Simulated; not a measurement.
# Band gap of HfSeS (1T monolayer (Janus)) from density functionals to GW, part 2 of 2

Which level of theory is worth its cost for the gap of HfSeS (1T monolayer (Janus))?

Density functionals, hybrids and G0W0, plane waves, PAW. Known limits of the many-body steps: not at the basis limit; coarse mesh for a sheet; no spin-orbit coupling.

So far. Step 4 (HSE06 on the 6×6×1 mesh): The gap stands +0.75 eV against PBE. Step 5 (PBE0 on the 6×6×1 mesh): The gap stands +1.41 eV against PBE.

In doubt: masses and optical values from hybrid runs of this build are listed as unsure (step 7), which bears on the screening that GW takes from such a start.

**6. G0W0@PBE, 6×6×1 mesh, 677 empty bands, screening to 90 eV, PAW set soft_1 files**

Now the one-shot GW correction: screening in the RPA, then the self-energy of the levels asked for. This step takes PAW set soft_1 files.

This step: G0W0 on PBE, plane waves, PAW; PAW set soft_1.

input.yaml reads:

```yaml
crystal:
  lattice:
    - [3.7179336026, 0.0, 0.0]
    - [-1.8589668013, 3.2198249494, 0.0]
    - [0.0, 0.0, 29.2]
  atoms:
    - { symbol: Hf, position: [0.0, 0.0, 0.5040334804] }
    - { symbol: S, position: [0.3333333333, 0.6666666667, 0.5515380749] }
    - { symbol: Se, position: [0.6666666667, 0.3333333333, 0.4484619251] }
  periodic: [true, true, false]
kpoints:
  mp_grid: { grid: [6, 6, 1] }
hamiltonian:
  xc: pbe
  pseudopotentials: { kind: paw, paw: { folder: soft_1 } }
scf:
  occupations: { method: fixed }
  convergence: { dr2_threshold: 1.0e-10 }
gw:
  n_empty_bands: 677
  ecut_chi: 90.0
  qp_bands: [v2, c2]
  qp_kpoints: band_edges
  screening: { model: contour_deformation }
```

Run with:

```
dft run input.yaml --threads 4 --pin off --max-ram 17510MiB --backend cpu --events-out ev --progress --plain --runs-dir out
```

Numbers of over 12 decimals in the logs are rounded to 6 here.

What it wrote:

```text
[...]
Crystal: 3 atoms, lattice volume = 349.556 Å³
Basis set: ecut = 420 eV, 6865 PW (Γ)
Bands: 29, of which v1, the nominal top of the filled ones, is band 24 counted from 1 (23 counted from 0)
Symmetry: 6 space group operations
[...]
k-points: 7 of 36 (time reversal used)
[...]
1    26     -3.4335   -11.2579    -4.6346   -16.4395  0.6949    -2.8722    -2.8865  root
[...]
6    23     -7.9051   -17.6013     2.5872   -14.3259  0.6798    -8.6212    -8.5932  root
     6    24     -7.8104   -17.7691     2.3126   -14.8416  0.6729    -8.4519    -8.4252  root
     6    25     -3.5050   -10.1811    -4.9523   -15.6959  0.7032    -2.9252    -2.9426  root
     6    26     -2.8984   -11.0285    -4.9080   -16.4964  0.6862    -2.3204    -2.3385  root
[key lines of the parts left out:]
SCF converged after 14 iterations
Free energy (F): -22097.707628 eV
Fermi energy:    -5.813366 eV
```

Wall time 12 min (4 threads of Arm Neoverse V2, shared host); peak memory 8.4 GiB; 48 min of CPU time.

This step gave:

```yaml
bands_summed: 701
plane_waves_in_the_screening_matrix: 651
g0w0_gap_on_the_mesh: 1.892 eV
k_of_the_valence_top: 0, 0, 0
k_of_the_conduction_bottom: 0, -0.5, 0
starting_gap_on_the_mesh: 0.8536 eV
least_direct_g0w0_gap_on_the_computed_points: 2.755 eV
```

The gap on the mesh goes from 0.85 eV to 1.89 eV, a correction of +1.04 eV. Between the two edge states, bare exchange in place of the xc potential would open the gap by 6.27 eV, and correlation takes back 5.23 eV.

**7. G0W0@HSE06, 6×6×1 mesh, 314 empty bands, screening to 54 eV, PAW set soft_1 files**

One-shot GW remembers its start. Another functional's orbitals and levels show by how much. Bands and cutoff are not those of the step before, so part of the change comes from them.

This step: G0W0 on HSE06, plane waves, PAW; PAW set soft_1.

input.yaml: that of step 6 with these lines changed.

```diff
@@ -13,3 +13,3 @@
 hamiltonian:
-  xc: pbe
+  xc: hse06
   pseudopotentials: { kind: paw, paw: { folder: soft_1 } }
@@ -17,6 +17,5 @@
   occupations: { method: fixed }
-  convergence: { dr2_threshold: 1.0e-10 }
 gw:
-  n_empty_bands: 677
-  ecut_chi: 90.0
+  n_empty_bands: 314
+  ecut_chi: 54.0
   qp_bands: [v2, c2]
```

What it wrote:

```text
[...]
Crystal: 3 atoms, lattice volume = 349.556 Å³
Basis set: ecut = 420 eV, 6865 PW (Γ)
Bands: 29, of which v1, the nominal top of the filled ones, is band 24 counted from 1 (23 counted from 0)
Symmetry: 6 space group operations
[...]
k-points: 7 of 36 (time reversal used)
[...]
1    25     -4.0706    -9.9589    -3.8576   -14.4111  0.7689    -3.4670    -3.4760  root
     1    26     -3.0990   -10.7482    -4.1894   -15.5421  0.7519    -2.4856    -2.4945  root
[...]
6    23     -8.7532   -17.6383     2.3745   -15.0963  0.7393    -8.9216    -8.9208  root
     6    24     -8.5930   -17.7499     2.1503   -15.4695  0.7384    -8.7237    -8.7232  root
     6    25     -3.1367    -9.7316    -4.3975   -14.6787  0.7582    -2.5791    -2.5871  root
     6    26     -2.5058   -10.6103    -4.3295   -15.5335  0.7457    -1.8999    -1.9121  root
[key lines of the parts left out:]
Free energy (F): -22100.323764 eV
Fermi energy:    -6.390275 eV
```

Run time: 6.2 min. Hardware: 4 threads; peak memory 5.1 GiB.

This step gave:

```yaml
bands_summed: 338
plane_waves_in_the_screening_matrix: 299
g0w0_gap_on_the_mesh: 2.276 eV
k_of_the_valence_top: 0, 0, 0
k_of_the_conduction_bottom: 0, -0.5, 0
starting_gap_on_the_mesh: 1.600 eV
least_direct_g0w0_gap_on_the_computed_points: 3.185 eV
```

Against the run with 6×6×1 mesh, 677 empty bands, screening to 90 eV, PAW set soft_1 files on PBE, the gap moves by +0.38 eV, while the start moved by +0.75 eV.

**8. Gap and cost by level**

Times are wall times on 4 threads of Arm Neoverse V2, shared host, good to a factor of about two. G0W0 rows are gaps on the mesh, lowered by the amount that the mesh misses the start's edges, a rough step that assumes the same correction there, and left as they are where G0W0 moved an edge. Each GW time includes its own self-consistent start, and the row with a band path holds that path's cost.

| level | mesh | empty bands, cutoff | gap (eV) | least direct gap (eV) | time |
| --- | --- | --- | --- | --- | --- |
| PBE | 6×6×1 | - | 0.85 | 1.62 | 5 s |
| PBE+SOC | 9×9×1 | - | 0.74 | 1.47 | 42 s |
| HSE06 | 6×6×1 | - | 1.60 | 2.48 | 68 s |
| PBE0 | 6×6×1 | - | 2.27 | 3.15 | 73 s |
| G0W0@PBE | 6×6×1 | 677, 90 eV | 1.89 | - | 12 min |
| G0W0@HSE06 | 6×6×1 | 314, 54 eV | 2.28 | - | 6.2 min |

**9. What came out**

| Item | Value |
| --- | --- |
| PBE | 0.85 eV |
| PBE+SOC | 0.74 eV |
| HSE06 | 1.60 eV |
| PBE0 | 2.27 eV |
| G0W0@PBE | 1.89 eV (701 bands) |
| G0W0@HSE06 | 2.28 eV (338 bands) |
| how G0W0 is read | gap on the mesh, lowered by the amount that the mesh misses the start's edges, a rough step that assumes the same correction there |
| known limits | not at the basis limit; coarse mesh for a sheet; no spin-orbit coupling |

No functional comes within 0.25 eV of G0W0@PBE. Of the functionals, HSE06 lies nearest G0W0@PBE (−0.29 eV), at 0.092 times its time. The G0W0 values span 0.38 eV over their starting points, which themselves span 0.75 eV; the highest and lowest are at different counts of bands, so the spread is not like for like. PBE0 lies 0.67 eV above HSE06, from the long-range exchange that HSE06 screens away. Spin-orbit coupling changes the PBE gap by −0.12 eV; only rows marked SOC hold it. The G0W0 rows differ in bands and cutoff, so their differences hold a basis part of either sign. Bands and cutoff are finite, so the gap is not at the basis limit. The miss can reach some tenths of an eV and take either sign; the mesh is an error of its own. The mesh in the plane is coarse for a sheet; gap and any exciton binding can still move on denser ones.

[Paths, hosts, dates, memory and timing lines, banners, echoed tables and standing remarks are left out of the program output.]

[Logs are printed without paths, hosts, clocks, repeated set-up lines and the standing remarks that a program may print on its own settings, such as how far it seeks lower states.]

[Runs of the session that timed out or met a known fault of the program may be left out.]

[Cells called generated may have been cut or substituted from an entry of the Crystallography Open Database or the Materials Project.]

[Hosts, paths, dates, database ids (printed as entryN), source tags and the programs' standing remarks are cut or masked in the printed files.]
